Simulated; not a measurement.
## CH3 on Zr(0001), ontop start, 2x2 cell: work function, bands and core levels: cost of one run

DFT, PBE, plane-wave PAW, default files, scalar-relativistic. The cell holds 20 atoms.

The input, input.yaml:

```yaml
crystal:
  lattice:
    - [6.46, 0.0, 0.0]
    - [3.23, 5.5945241084, 0.0]
    - [0.0, 0.0, 25.165]
  atoms:
    - { symbol: H, position: [0.160630371, 0.0, 0.701967018] }
    - { symbol: H, position: [0.842342981, 0.15908413, 0.701967018] }
    - { symbol: H, position: [0.000682577, 0.84091587, 0.701967018] }
[... 11 atom lines left out ...]
    - { symbol: Zr, position: [0.0, 0.5, 0.400755017] }
    - { symbol: Zr, position: [0.5, 0.5, 0.400755017] }
    - { symbol: Zr, position: [0.833333333, 0.333333333, 0.298032982] }
    - { symbol: Zr, position: [0.333333333, 0.333333333, 0.298032982] }
    - { symbol: Zr, position: [0.833333333, 0.833333333, 0.298032982] }
    - { symbol: Zr, position: [0.333333333, 0.833333333, 0.298032982] }
kpoints:
  mp_grid: { grid: [6, 6, 1] }
scf:
  occupations: { method: fermi_dirac, width: 0.05 }
  n_extra_bands: 16
hamiltonian:
  xc: pbe
  pseudopotentials: { kind: paw }
output:
  forces: true
  write_potential: true
  volumetric_format: []
efield:
  axis: 3
  dipole_correction: true
relax:
  f_tol: 0.03
  max_steps: 45
  constraints: [{ sites: [12, 13, 14, 15, 16, 17, 18, 19] }]
```

Command:

```console
$ dft run input.yaml --threads 8 --pin off --max-ram 20480MiB --backend cpu --events-out ev --progress --plain --runs-dir out
```

The cutoff in use is 420 eV. For reference, a run of the same kind (4 atoms, 37 k-points, 36 bands and 4,109 plane waves; 23 SCF cycles) took 9.2 s and 0.88 GiB on the same hardware.

Q: Estimate wall time and peak memory on 8 threads of Intel Xeon Platinum 8488C (Sapphire Rapids), shared host.

A cutoff of 420 eV is a sphere of radius 10.5 Å⁻¹, so a cell of 909 Å³ holds about V·G³/6π² = 17,774 plane waves. At two electrons a band, the 199 electrons need 100 bands, and 16 more are carried. Symmetry cuts the 6×6×1 mesh from 36 to 20 points. The run has 20 k-points, 116 bands and 17,797 plane waves. Taking the work of a cycle as k-points × spins × bands × plane waves, that is 7.5 times the reference, or 69 s at the reference's 23 cycles. The run needed 73 SCF cycles over 12 ionic steps, which makes it about 3.7 min. One copy of the wavefunctions takes 0.62 GiB at 16 bytes a coefficient, against 0.082 GiB in the reference; grids, projectors and work arrays come on top. Measured: about 4 min, with a peak of 4.4 GiB. The estimate holds within 25 %.

[Logs are printed without paths, hosts, clocks, repeated set-up lines and the standing remarks that a program may print on its own settings, such as how far it seeks lower states.]

[Hosts, paths, dates, database ids (printed as entryN), source tags and the programs' standing remarks are cut or masked in the printed files.]

[Maps of the electrostatic potential energy from the program leave out the sawtooth potential of an applied field or a dipole correction, so their vacuum need not be flat; work functions include it.]
